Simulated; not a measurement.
# Ir(111) / 5.0 Å vacuum / Ir(111): how fine must the k-mesh be?

A convergence test of the meshes for Ir(111) / 5.0 Å vacuum / Ir(111).

Main program and level: unnamed code; plane-wave DFT, PBE, PAW files; density and current solved under bias between two reservoirs (Landauer), atoms on ideal sites; PAW set soft_1.

## 1. Set-up

The cell holds 22 atoms: 22 Ir. Cell: a = 2.715 Å, b = 2.715 Å, c = 63.334 Å, α = 90.0°, β = 90.0°, γ = 120.0°. It derives from Ir. Regions: left lead, 11 atoms (11 Ir); right lead, 11 atoms (11 Ir). Vacuum lies along c.

## 2. Transmission mesh of span 12 Å

This rung takes 5×5 points for the density and 6×6 for the transmission; the ladder names a rung by the width, 12 Å, that the transmission's count times the spacing of lattice rows has to reach. The coarsest rung comes first, to see how wrong a quick look can be.

Input file input.yaml:

```yaml
crystal:
  lattice:
    - [2.7148657757, 0.0, 0.0]
    - [-1.3574328878, 2.3511427296, 0.0]
    - [0.0, 0.0, 63.3335724705]
  atoms:
    - { symbol: Ir, position: [0.0, 0.0, 0.1105258985] }
    - { symbol: Ir, position: [0.3333333333, 0.6666666667, 0.1455259551] }
    - { symbol: Ir, position: [0.6666666667, 0.3333333333, 0.1805260117] }
    - { symbol: Ir, position: [0.0, 0.0, 0.2155260684] }
    - { symbol: Ir, position: [0.3333333333, 0.6666666667, 0.250526125] }
    - { symbol: Ir, position: [0.6666666667, 0.3333333333, 0.2855261816] }
    - { symbol: Ir, position: [0.0, 0.0, 0.3205262383] }
    - { symbol: Ir, position: [0.3333333333, 0.6666666667, 0.3555262949] }
    - { symbol: Ir, position: [0.6666666667, 0.3333333333, 0.3905263516] }
    - { symbol: Ir, position: [0.0, 0.0, 0.4255264082] }
    - { symbol: Ir, position: [0.3333333333, 0.6666666667, 0.4605264648] }
    - { symbol: Ir, position: [0.0, 0.0, 0.5394735352] }
    - { symbol: Ir, position: [0.3333333333, 0.6666666667, 0.5744735918] }
    - { symbol: Ir, position: [0.6666666667, 0.3333333333, 0.6094736484] }
    - { symbol: Ir, position: [0.0, 0.0, 0.6444737051] }
    - { symbol: Ir, position: [0.3333333333, 0.6666666667, 0.6794737617] }
    - { symbol: Ir, position: [0.6666666667, 0.3333333333, 0.7144738184] }
    - { symbol: Ir, position: [0.0, 0.0, 0.749473875] }
    - { symbol: Ir, position: [0.3333333333, 0.6666666667, 0.7844739316] }
    - { symbol: Ir, position: [0.6666666667, 0.3333333333, 0.8194739883] }
    - { symbol: Ir, position: [0.0, 0.0, 0.8544740449] }
    - { symbol: Ir, position: [0.3333333333, 0.6666666667, 0.8894741015] }
kpoints:
  mp_grid: { grid: [5, 5, 1] }
hamiltonian:
  xc: pbe
  pseudopotentials: { kind: paw, paw: { folder: soft_1 } }
scf:
  occupations: { method: fermi_dirac, width: 0.1 }
  max_iter: 80
output:
  current_voltage:
    leads: [[4, 5], [15, 16]]
    bias: [0.5]
    kmesh: [6, 6]
    de: 0.036
    electrode_ends: [10, 11]
  write_potential: true
  write_density: true
  volumetric_format: npy
```

On the command line:

```console
dft run input.yaml --threads 4 --pin off --max-ram 15360MiB --backend cpu --events-out ev --progress --plain --runs-dir out
```

Numbers of over 12 decimals in the logs are rounded to 6 here.

Log:

```text
Engine: dft, aarch64-unknown-linux-gnu
Pseudopotentials: kind: paw
Pseudopotential: Ir, paw, valence charge 17, recommended cutoff 420 eV (normal), soft_1/Ir.paw
Functional definition: PBE
  parameter kappa = 0.804
  parameter beta = 0.066725
  exchange = pbe_x(kappa = kappa, mu = beta*pi^2/3)
  correlation = pbe_c(beta = beta)
Crystal: 22 atoms, lattice volume = 404.261 Å³
Basis set: ecut = 420 eV, 7993 PW (Γ)
Bands: 225, of which v1, the nominal top of the filled ones, is band 187 counted from 1 (186 counted from 0)
Symmetry: 12 space group operations
Space group: P-3m1 (ITA 164), of the structure as read, at distance tolerance 7.4e-5 Å
k-points: 5 of 25
Non-local potential: Ir, projectors of the file, l = 0: 3, l = 1: 2, l = 2: 2, l = 3: 1
PAW form: soft (Blöchl's): semilocal exchange-correlation on the pseudo side does not see the compensation charge
PAW one-centre angular grid: Ir, 590 points (default); XC on 64 Gauss nodes
Initial density: superposition of atomic densities (neutral atoms: chi_scale 0, normalization atom)
Initial wavefunctions: pseudopotential atomic-orbital guess
Functional: x = pbe(κ = 0.804, μ = 0.219515), c = pbe(β = 0.066725)
iter 1 solved again at ethr=3.05e-3 eV; its pass at ethr=3.10e-3 eV (dr2=1.14e1 eV) is discarded
SCF iter   1: F=—  HF=-262607.062233 eV  |F-HF|=—  |Δ(HF+E_count)|=         —  Δρ=4.70e-2  dr2=1.16e1  ethr=3.05e-3  ⟨swp⟩=2.2  Hψ=5641  notcnv=0
preconditioner: auto → LDOS  [metal: Δε(μ)=0.016 eV  Ē_g=6.838 eV  σ=0.100 eV  W_gap=0.04  n_scr=96 (ndim 8)  ℏωp=26.0 eV  f_vac=0.199  D(μ)=26.45/eV (n_scr^D=326)  β→1.0]
SCF iter   2: F=—  HF=-262606.625476 eV  |F-HF|=—  |Δ(HF+E_count)|=   4.37e-1  Δρ=3.04e-2  dr2=5.42e0  ethr=3.05e-3  ⟨swp⟩=2.6  Hψ=3085  notcnv=0  defer=19
SCF iter   3: F=—  HF=-262605.153117 eV  |F-HF|=—  |Δ(HF+E_count)|=    1.47e0  Δρ=5.91e-3  dr2=4.61e-1  ethr=1.45e-3  ⟨swp⟩=3.2  Hψ=2457  notcnv=0  defer=34
SCF iter   4: F=—  HF=-262605.089834 eV  |F-HF|=—  |Δ(HF+E_count)|=   6.33e-2  Δρ=2.46e-3  dr2=6.59e-2  ethr=1.23e-4  ⟨swp⟩=3.0  Hψ=2113  notcnv=0  defer=34
SCF iter   5: F=—  HF=-262605.076225 eV  |F-HF|=—  |Δ(HF+E_count)|=   1.36e-2  Δρ=5.87e-4  dr2=7.33e-3  ethr=1.76e-5  ⟨swp⟩=2.6  Hψ=1833  notcnv=0  defer=34
SCF iter   6: F=—  HF=-262605.076334 eV  |F-HF|=—  |Δ(HF+E_count)|=   1.09e-4  Δρ=2.45e-4  dr2=1.10e-3  ethr=1.96e-6  ⟨swp⟩=2.0  Hψ=1621  notcnv=0  defer=34
SCF iter   7: F=—  HF=-262605.076384 eV  |F-HF|=—  |Δ(HF+E_count)|=   4.99e-5  Δρ=7.45e-5  dr2=7.48e-5  ethr=2.94e-7  ⟨swp⟩=2.4  Hψ=1853  notcnv=0  defer=34
SCF iter   8: F=—  HF=-262605.077391 eV  |F-HF|=—  |Δ(HF+E_count)|=   1.01e-3  Δρ=2.97e-5  dr2=6.15e-6  ethr=2.00e-8  ⟨swp⟩=2.0  Hψ=1621  notcnv=0  defer=34
SCF iter   9: F=—  HF=-262605.077392 eV  |F-HF|=—  |Δ(HF+E_count)|=   7.15e-7  Δρ=1.08e-5  dr2=2.07e-6  ethr=1.64e-9  ⟨swp⟩=3.2  Hψ=2443  notcnv=0  defer=34
SCF iter  10: F=—  HF=-262605.077392 eV  |F-HF|=—  |Δ(HF+E_count)|=   2.97e-8  Δρ=3.83e-6  dr2=1.23e-7  ethr=5.53e-10  ⟨swp⟩=2.0  Hψ=1554  notcnv=0  defer=34
SCF iter  11: F=-262605.077392 eV  HF=-262605.077392 eV  |F-HF|=1.34e-8  |Δ(HF+E_count)|=   9.60e-9  Δρ=1.28e-6  dr2=2.12e-8  ethr=2.67e-11  ⟨swp⟩=11.4  Hψ=3334  notcnv=0
SCF 1 converged in 11 iterations: F = -262605.077392 eV  dr2 = 2.12e-8
  greatest PAW one-centre occupation: 1.000 electrons in one spin orbital (limit 2), on the Ir atom at site 19 (counted from 0), in its partial waves of l = 0
bias +0 V, iteration  1: dr2 8.56e-3 eV, mean Fermi level 18.7162 eV
bias +0 V, iteration  2: dr2 5.73e-3 eV, mean Fermi level 18.7197 eV
bias +0 V, iteration  3: dr2 5.09e-4 eV, mean Fermi level 18.7191 eV
bias +0 V, iteration  4: dr2 3.30e-5 eV, mean Fermi level 18.7195 eV
bias +0 V, iteration  5: dr2 4.96e-6 eV, mean Fermi level 18.7196 eV
bias +0 V, iteration  6: dr2 6.14e-7 eV, mean Fermi level 18.7197 eV
bias +0 V, iteration  7: dr2 1.11e-7 eV, mean Fermi level 18.7197 eV
bias +0 V, iteration  8: dr2 1.77e-8 eV, mean Fermi level 18.7197 eV
bias +0.5 V, iteration  1: dr2 1.06e3 eV, mean Fermi level 18.6578 eV
bias +0.5 V, iteration  2: dr2 3.00e2 eV, mean Fermi level 18.7192 eV
bias +0.5 V, iteration  3: dr2 5.18e-1 eV, mean Fermi level 18.7094 eV
bias +0.5 V, iteration  4: dr2 7.19e-2 eV, mean Fermi level 18.7174 eV
bias +0.5 V, iteration  5: dr2 5.85e-3 eV, mean Fermi level 18.7190 eV
bias +0.5 V, iteration  6: dr2 6.17e-3 eV, mean Fermi level 18.7189 eV
bias +0.5 V, iteration  7: dr2 2.13e-4 eV, mean Fermi level 18.7187 eV
bias +0.5 V, iteration  8: dr2 2.21e-5 eV, mean Fermi level 18.7186 eV
bias +0.5 V, iteration  9: dr2 1.07e-5 eV, mean Fermi level 18.7186 eV
bias +0.5 V, iteration 10: dr2 3.91e-7 eV, mean Fermi level 18.7185 eV
bias +0.5 V, iteration 11: dr2 1.11e-7 eV, mean Fermi level 18.7185 eV
bias +0.5 V, iteration 12: dr2 2.52e-8 eV, mean Fermi level 18.7185 eV
transmission: 27 of 266 steps passed
transmission: 54 of 266 steps passed
[...]
transmission: 266 of 266 steps passed
WARN: The output density's exchange-correlation potential varies sharply where the density is thin. Do not read a vacuum level from v_tot or v_xc, or from such a field of the output density. On a cell that repeats whose density bears no net charge and no dipole along the vacuum's axis use v_es (v_loc + v_h of the components); under efield.dipole_correction with no amplitude use v_es + v_field, which holds any externa [...]
SCF converged after 11 iterations
Free energy (F): -262605.077392 eV
Harris-Foulkes:  -262605.077392 eV  (|F-HF|=1.34e-8)
Internal energy: -262604.126057 eV  (E = F + TS)
E sigma→0 (E₀):  -262604.601724 eV
Entropy (-TS):   -0.951335 eV (-43.242 meV/atom)
Fermi energy:    18.717480 eV
--- Per-component energies (eV) ---
  E_band       = -4499.905705
  E_kinetic    = 11877.421157
  E_local      = -622898.251478  (includes V_loc(G=0)·N_el)
  E_nonlocal   = 4179.284649
  E_hartree    = 307079.043591
  E_xc         = -5063.759997
  E_vxc        = -5644.988220  (∫ρ·V_xc dr)
  E_paw        = -203833.858705  (= ΣΔE_a)
  E_vpaw       = -6171.395221  (= ΣTr[D̂ρ^β])
  E_aug_tail   = 0.007642  (compensation charges beyond the density's cutoff)
  E_ewald      = 246055.987085
  E_smearing   = -0.951335  (= −TS)
  E_closure    = -0.000000  (closes the sum)
  Σ components = -262605.077392   (vs F -262605.077392, Δ=0.00e0)
--- Band table (eV; the first three rows and the last of 5) ---
  k-point 0: bands = [... 183 lower, 17.2916, 17.2916, 17.2916, 17.3105, 17.3105, 17.3105, 17.3105, 17.4944, ... 34 higher]
  k-point 1: bands = [... 183 lower, 16.9077, 16.9511, 16.9512, 17.2221, 17.2223, 17.2265, 17.2869, 17.4985, ... 34 higher]
  k-point 2: bands = [... 183 lower, 18.9621, 19.0044, 19.0045, 19.0562, 19.0637, 19.0733, 19.0734, 19.1650, ... 34 higher]
  k-point 4: bands = [... 183 lower, 18.7436, 18.9614, 18.9655, 18.9832, 18.9841, 19.1371, 19.1382, 19.2858, ... 34 higher]
--- Current–voltage curve ---
  leads      : [4, 5] from 7.00 to 29.17 and [15, 16] from 34.17 to 56.33 Å, reservoirs outside 21.11 and 42.23
  electrodes : end at 29.17 and 34.17 Å
  density    : 244 bands, filled at a thermal energy of 1.000e-1 eV; current at 300 K
  bias (V)   current (A)   every other point   every other energy   edges, levels   drop (V)   electrons moved   misfit (meV)   iterations
        +0      0.0000e0            0.0000e0             0.0000e0        0.0000e0     +0.000            0.00e0           22.6   8
      +0.5     1.5909e-6           1.0675e-6            1.6040e-6       4.9815e-9     +0.493           6.11e-3           23.5   12
  At 0 V the conductance is 5.5348e-6 S, 8.6711e13 S/m².
```

Wall time 1.9 min (4 threads of Arm Neoverse V1, shared host); peak memory 2.6 GiB.

In the SCF lines HF is the Harris–Foulkes energy and dr2 the Hartree energy of the density residual, in eV; the loop may stop once dr2 is under the threshold and the program's other checks hold. Hψ counts applications of the Hamiltonian.

The run finished; it serves as a test, and its numbers are not taken as the result.

## 3. Transmission mesh of span 25 Å

This rung takes 8×8 points for the density and 12×12 for the transmission; the ladder names a rung by the width, 25 Å, that the transmission's count times the spacing of lattice rows has to reach.

Edit input.yaml of step 2 so:

```diff
@@ -29,3 +29,3 @@
 kpoints:
-  mp_grid: { grid: [5, 5, 1] }
+  mp_grid: { grid: [8, 8, 1] }
 hamiltonian:
@@ -40,3 +40,3 @@
     bias: [0.5]
-    kmesh: [6, 6]
+    kmesh: [12, 12]
     de: 0.036
```

Log:

```text
[...]
Crystal: 22 atoms, lattice volume = 404.261 Å³
Basis set: ecut = 420 eV, 7993 PW (Γ)
Bands: 225, of which v1, the nominal top of the filled ones, is band 187 counted from 1 (186 counted from 0)
Symmetry: 12 space group operations
[...]
k-points: 10 of 64
[...]
SCF iter  11: F=-262606.356220 eV  HF=-262606.356220 eV  |F-HF|=5.32e-8  |Δ(HF+E_count)|=   3.45e-8  Δρ=2.30e-6  dr2=7.38e-8  ethr=2.67e-11  ⟨swp⟩=12.0  Hψ=7180  notcnv=0
SCF 1 converged in 11 iterations: F = -262606.356220 eV  dr2 = 7.38e-8
[...]
bias +0 V, iteration  1: dr2 3.17e-2 eV, mean Fermi level 18.5922 eV
bias +0 V, iteration  2: dr2 2.18e-3 eV, mean Fermi level 18.5954 eV
bias +0 V, iteration  3: dr2 5.75e-4 eV, mean Fermi level 18.5941 eV
bias +0 V, iteration  4: dr2 3.41e-5 eV, mean Fermi level 18.5944 eV
bias +0 V, iteration  5: dr2 2.72e-6 eV, mean Fermi level 18.5945 eV
bias +0 V, iteration  6: dr2 5.98e-7 eV, mean Fermi level 18.5946 eV
bias +0 V, iteration  7: dr2 6.79e-8 eV, mean Fermi level 18.5946 eV
bias +0.5 V, iteration  1: dr2 1.16e3 eV, mean Fermi level 18.5824 eV
bias +0.5 V, iteration  2: dr2 3.22e2 eV, mean Fermi level 18.5964 eV
bias +0.5 V, iteration  3: dr2 3.19e-1 eV, mean Fermi level 18.5947 eV
bias +0.5 V, iteration  4: dr2 1.61e-1 eV, mean Fermi level 18.5955 eV
bias +0.5 V, iteration  5: dr2 9.21e-4 eV, mean Fermi level 18.5956 eV
bias +0.5 V, iteration  6: dr2 1.04e-4 eV, mean Fermi level 18.5955 eV
bias +0.5 V, iteration  7: dr2 4.24e-5 eV, mean Fermi level 18.5954 eV
bias +0.5 V, iteration  8: dr2 1.42e-6 eV, mean Fermi level 18.5954 eV
bias +0.5 V, iteration  9: dr2 1.15e-6 eV, mean Fermi level 18.5953 eV
bias +0.5 V, iteration 10: dr2 1.86e-7 eV, mean Fermi level 18.5953 eV
bias +0.5 V, iteration 11: dr2 9.89e-9 eV, mean Fermi level 18.5953 eV
transmission: 73 of 722 steps passed
transmission: 145 of 722 steps passed
[...]
transmission: 722 of 722 steps passed
[...]
SCF converged after 11 iterations
Free energy (F): -262606.356220 eV
[...]
Internal energy: -262605.398986 eV  (E = F + TS)
E sigma→0 (E₀):  -262605.877603 eV
Entropy (-TS):   -0.957234 eV (-43.511 meV/atom)
Fermi energy:    18.591602 eV
[...]
--- Band table (eV; the first three rows and the last of 10) ---
  k-point 0: bands = [... 183 lower, 17.3596, 17.3596, 17.3596, 17.3667, 17.3667, 17.3667, 17.3667, 17.5400, ... 34 higher]
  k-point 1: bands = [... 183 lower, 17.0036, 17.0596, 17.1648, 17.2322, 17.2323, 17.2609, 17.3478, 17.5057, ... 34 higher]
  k-point 2: bands = [... 183 lower, 17.2180, 17.4323, 17.4419, 17.4419, 17.4839, 17.6405, 17.6407, 17.8217, ... 34 higher]
  k-point 9: bands = [... 183 lower, 18.7228, 18.9256, 18.9283, 19.0156, 19.0159, 19.1047, 19.1051, 19.2714, ... 34 higher]
--- Current–voltage curve ---
[...]
electrodes : end at 29.17 and 34.17 Å
  density    : 246 bands, filled at a thermal energy of 1.000e-1 eV; current at 300 K
[...]
+0.5     1.9954e-6           1.7548e-6            1.9937e-6      4.0183e-10     +0.491           7.10e-3           38.7   11
  At 0 V the conductance is 3.4196e-6 S, 5.3573e13 S/m².
```

It took 3.7 min on 4 threads; peak memory 2.9 GiB.

The run finished; it serves as a test, and its numbers are not taken as the result.

## 4. Transmission mesh of span 50 Å

This rung takes 8×8 points for the density and 22×22 for the transmission; the ladder names a rung by the width, 50 Å, that the transmission's count times the spacing of lattice rows has to reach.

Edit input.yaml of step 3 so:

```diff
@@ -40,3 +40,3 @@
     bias: [0.5]
-    kmesh: [12, 12]
+    kmesh: [22, 22]
     de: 0.036
```

Log:

```text
[...]
Crystal: 22 atoms, lattice volume = 404.261 Å³
Basis set: ecut = 420 eV, 7993 PW (Γ)
Bands: 225, of which v1, the nominal top of the filled ones, is band 187 counted from 1 (186 counted from 0)
Symmetry: 12 space group operations
[...]
k-points: 10 of 64
[...]
SCF iter  11: F=-262606.356220 eV  HF=-262606.356220 eV  |F-HF|=5.32e-8  |Δ(HF+E_count)|=   3.45e-8  Δρ=2.30e-6  dr2=7.38e-8  ethr=2.67e-11  ⟨swp⟩=12.0  Hψ=7180  notcnv=0
SCF 1 converged in 11 iterations: F = -262606.356220 eV  dr2 = 7.38e-8
[...]
bias +0 V, iteration  1: dr2 3.17e-2 eV, mean Fermi level 18.5922 eV
bias +0 V, iteration  2: dr2 2.18e-3 eV, mean Fermi level 18.5954 eV
bias +0 V, iteration  3: dr2 5.75e-4 eV, mean Fermi level 18.5941 eV
bias +0 V, iteration  4: dr2 3.41e-5 eV, mean Fermi level 18.5944 eV
bias +0 V, iteration  5: dr2 2.72e-6 eV, mean Fermi level 18.5945 eV
bias +0 V, iteration  6: dr2 5.98e-7 eV, mean Fermi level 18.5946 eV
bias +0 V, iteration  7: dr2 6.79e-8 eV, mean Fermi level 18.5946 eV
bias +0.5 V, iteration  1: dr2 1.16e3 eV, mean Fermi level 18.5824 eV
bias +0.5 V, iteration  2: dr2 3.22e2 eV, mean Fermi level 18.5964 eV
bias +0.5 V, iteration  3: dr2 3.19e-1 eV, mean Fermi level 18.5947 eV
bias +0.5 V, iteration  4: dr2 1.61e-1 eV, mean Fermi level 18.5955 eV
bias +0.5 V, iteration  5: dr2 9.21e-4 eV, mean Fermi level 18.5956 eV
bias +0.5 V, iteration  6: dr2 1.04e-4 eV, mean Fermi level 18.5955 eV
bias +0.5 V, iteration  7: dr2 4.24e-5 eV, mean Fermi level 18.5954 eV
bias +0.5 V, iteration  8: dr2 1.42e-6 eV, mean Fermi level 18.5954 eV
bias +0.5 V, iteration  9: dr2 1.15e-6 eV, mean Fermi level 18.5953 eV
bias +0.5 V, iteration 10: dr2 1.86e-7 eV, mean Fermi level 18.5953 eV
bias +0.5 V, iteration 11: dr2 9.89e-9 eV, mean Fermi level 18.5953 eV
transmission: 198 of 1976 steps passed
transmission: 396 of 1976 steps passed
[...]
transmission: 1976 of 1976 steps passed
[...]
SCF converged after 11 iterations
Free energy (F): -262606.356220 eV
[...]
Internal energy: -262605.398986 eV  (E = F + TS)
E sigma→0 (E₀):  -262605.877603 eV
Entropy (-TS):   -0.957234 eV (-43.511 meV/atom)
Fermi energy:    18.591602 eV
[...]
--- Band table (eV; the first three rows and the last of 10) ---
  k-point 0: bands = [... 183 lower, 17.3596, 17.3596, 17.3596, 17.3667, 17.3667, 17.3667, 17.3667, 17.5400, ... 34 higher]
  k-point 1: bands = [... 183 lower, 17.0036, 17.0596, 17.1648, 17.2322, 17.2323, 17.2609, 17.3478, 17.5057, ... 34 higher]
  k-point 2: bands = [... 183 lower, 17.2180, 17.4323, 17.4419, 17.4419, 17.4839, 17.6405, 17.6407, 17.8217, ... 34 higher]
  k-point 9: bands = [... 183 lower, 18.7228, 18.9256, 18.9283, 19.0156, 19.0159, 19.1047, 19.1051, 19.2714, ... 34 higher]
--- Current–voltage curve ---
[...]
electrodes : end at 29.17 and 34.17 Å
  density    : 246 bands, filled at a thermal energy of 1.000e-1 eV; current at 300 K
[...]
At 0 V the conductance is 5.4082e-6 S, 8.4728e13 S/m².
```

It took 5 min on 4 threads; peak memory 2.9 GiB; 17 min of CPU time.

This step gave:

- free energy: -262606.3562 eV
- energy at zero smearing: -262605.8776 eV
- Fermi energy: 18.59 eV
- conductance at 0 V: 8.47e13 S/m²
- conductance at 0 V per cell: 0.06980 G₀
- current at 0.5 V: 2.10e-6 A
- voltage drop at 0.5 V: 0.4911 V
- cell area: 6.383 Å²
- I/V at the lowest positive bias, per cell: 0.05413 G₀

Cell area 6.383 Å². Current through one cell, I against bias:

| bias (V) | current through one cell, I (μA) |
| --- | --- |
| 0.000 | 0 |
| 0.500 | 2.10 |

Curves for up to five of the biases; the window between the two Fermi levels is ±V/2. The transmission per spin, zone mean by energy, zero at the mean Fermi level; read off at these points:

| energy (eV) | 0 V | 0.5 V |
| --- | --- | --- |
| -0.540 | - | 0.0555 |
| -0.504 | - | 0.0537 |
| -0.468 | - | 0.0512 |
| -0.432 | - | 0.0511 |
| -0.396 | - | 0.0533 |
| -0.360 | - | 0.0568 |
| -0.324 | - | 0.0681 |
| -0.288 | 0.0528 | 0.0805 |
| -0.252 | 0.0563 | 0.0657 |
| -0.216 | 0.0593 | 0.0598 |
| -0.180 | 0.0626 | 0.0584 |
| -0.144 | 0.0663 | 0.0568 |
| -0.108 | 0.0686 | 0.0542 |
| -0.072 | 0.0867 | 0.0529 |
| -0.036 | 0.0832 | 0.0490 |
| 0.000 | 0.0646 | 0.0467 |
| 0.036 | 0.0566 | 0.0464 |
| 0.072 | 0.0557 | 0.0481 |
| 0.108 | 0.0568 | 0.0506 |
| 0.144 | 0.0584 | 0.0571 |
| 0.180 | 0.0605 | 0.0597 |
| 0.216 | 0.0494 | 0.0564 |
| 0.252 | 0.0463 | 0.0518 |
| 0.288 | 0.0460 | 0.0489 |
| 0.324 | - | 0.0478 |
| 0.360 | - | 0.0477 |
| 0.396 | - | 0.0475 |
| 0.432 | - | 0.0454 |
| 0.468 | - | 0.0412 |
| 0.504 | - | 0.0402 |
| 0.540 | - | 0.0405 |

The open channels of the leads at 0 V, zone mean by energy, zero at the Fermi level:

| energy (eV) | channels left | channels right |
| --- | --- | --- |
| -0.288 | 1.53 | 1.53 |
| -0.252 | 1.58 | 1.58 |
| -0.216 | 1.55 | 1.55 |
| -0.180 | 1.60 | 1.60 |
| -0.144 | 1.63 | 1.63 |
| -0.108 | 1.63 | 1.63 |
| -0.072 | 1.69 | 1.69 |
| -0.036 | 1.67 | 1.67 |
| 0.000 | 1.68 | 1.68 |
| 0.036 | 1.63 | 1.63 |
| 0.072 | 1.59 | 1.59 |
| 0.108 | 1.52 | 1.52 |
| 0.144 | 1.50 | 1.50 |
| 0.180 | 1.58 | 1.58 |
| 0.216 | 1.63 | 1.63 |
| 0.252 | 1.63 | 1.63 |
| 0.288 | 1.70 | 1.70 |

The Hartree potential energy less that at 0 V, planar mean, 0.5 V by z:

| z (Å) | Hartree potential energy less that at 0 V, planar mean, 0.5 V (eV) |
| --- | --- |
| 2 | 0.0909 |
| 4 | 0.186 |
| 6 | 0.251 |
| 8 | 0.251 |
| 10 | 0.251 |
| 12 | 0.250 |
| 14 | 0.250 |
| 16 | 0.250 |
| 18 | 0.250 |
| 20 | 0.247 |
| 22 | 0.246 |
| 24 | 0.246 |
| 26 | 0.245 |
| 28 | 0.242 |
| 30 | 0.239 |
| 32 | -0.0643 |
| 34 | -0.244 |
| 36 | -0.247 |
| 38 | -0.244 |
| 40 | -0.244 |
| 42 | -0.243 |
| 44 | -0.244 |
| 46 | -0.245 |
| 48 | -0.247 |
| 50 | -0.249 |
| 52 | -0.249 |
| 54 | -0.249 |
| 56 | -0.249 |
| 58 | -0.244 |
| 60 | -0.164 |
| 62 | -0.0684 |

The biased cycles converged, and the potential of a lead differs from one period to the next by at most 39 meV, within some hundredths of an eV as wanted.

(Continued in part 2 of 2.)

[Logs are printed without paths, hosts, clocks, repeated set-up lines and the standing remarks that a program may print on its own settings, such as how far it seeks lower states.]

[Hosts, paths, dates, database ids (printed as entryN), source tags and the programs' standing remarks are cut or masked in the printed files.]
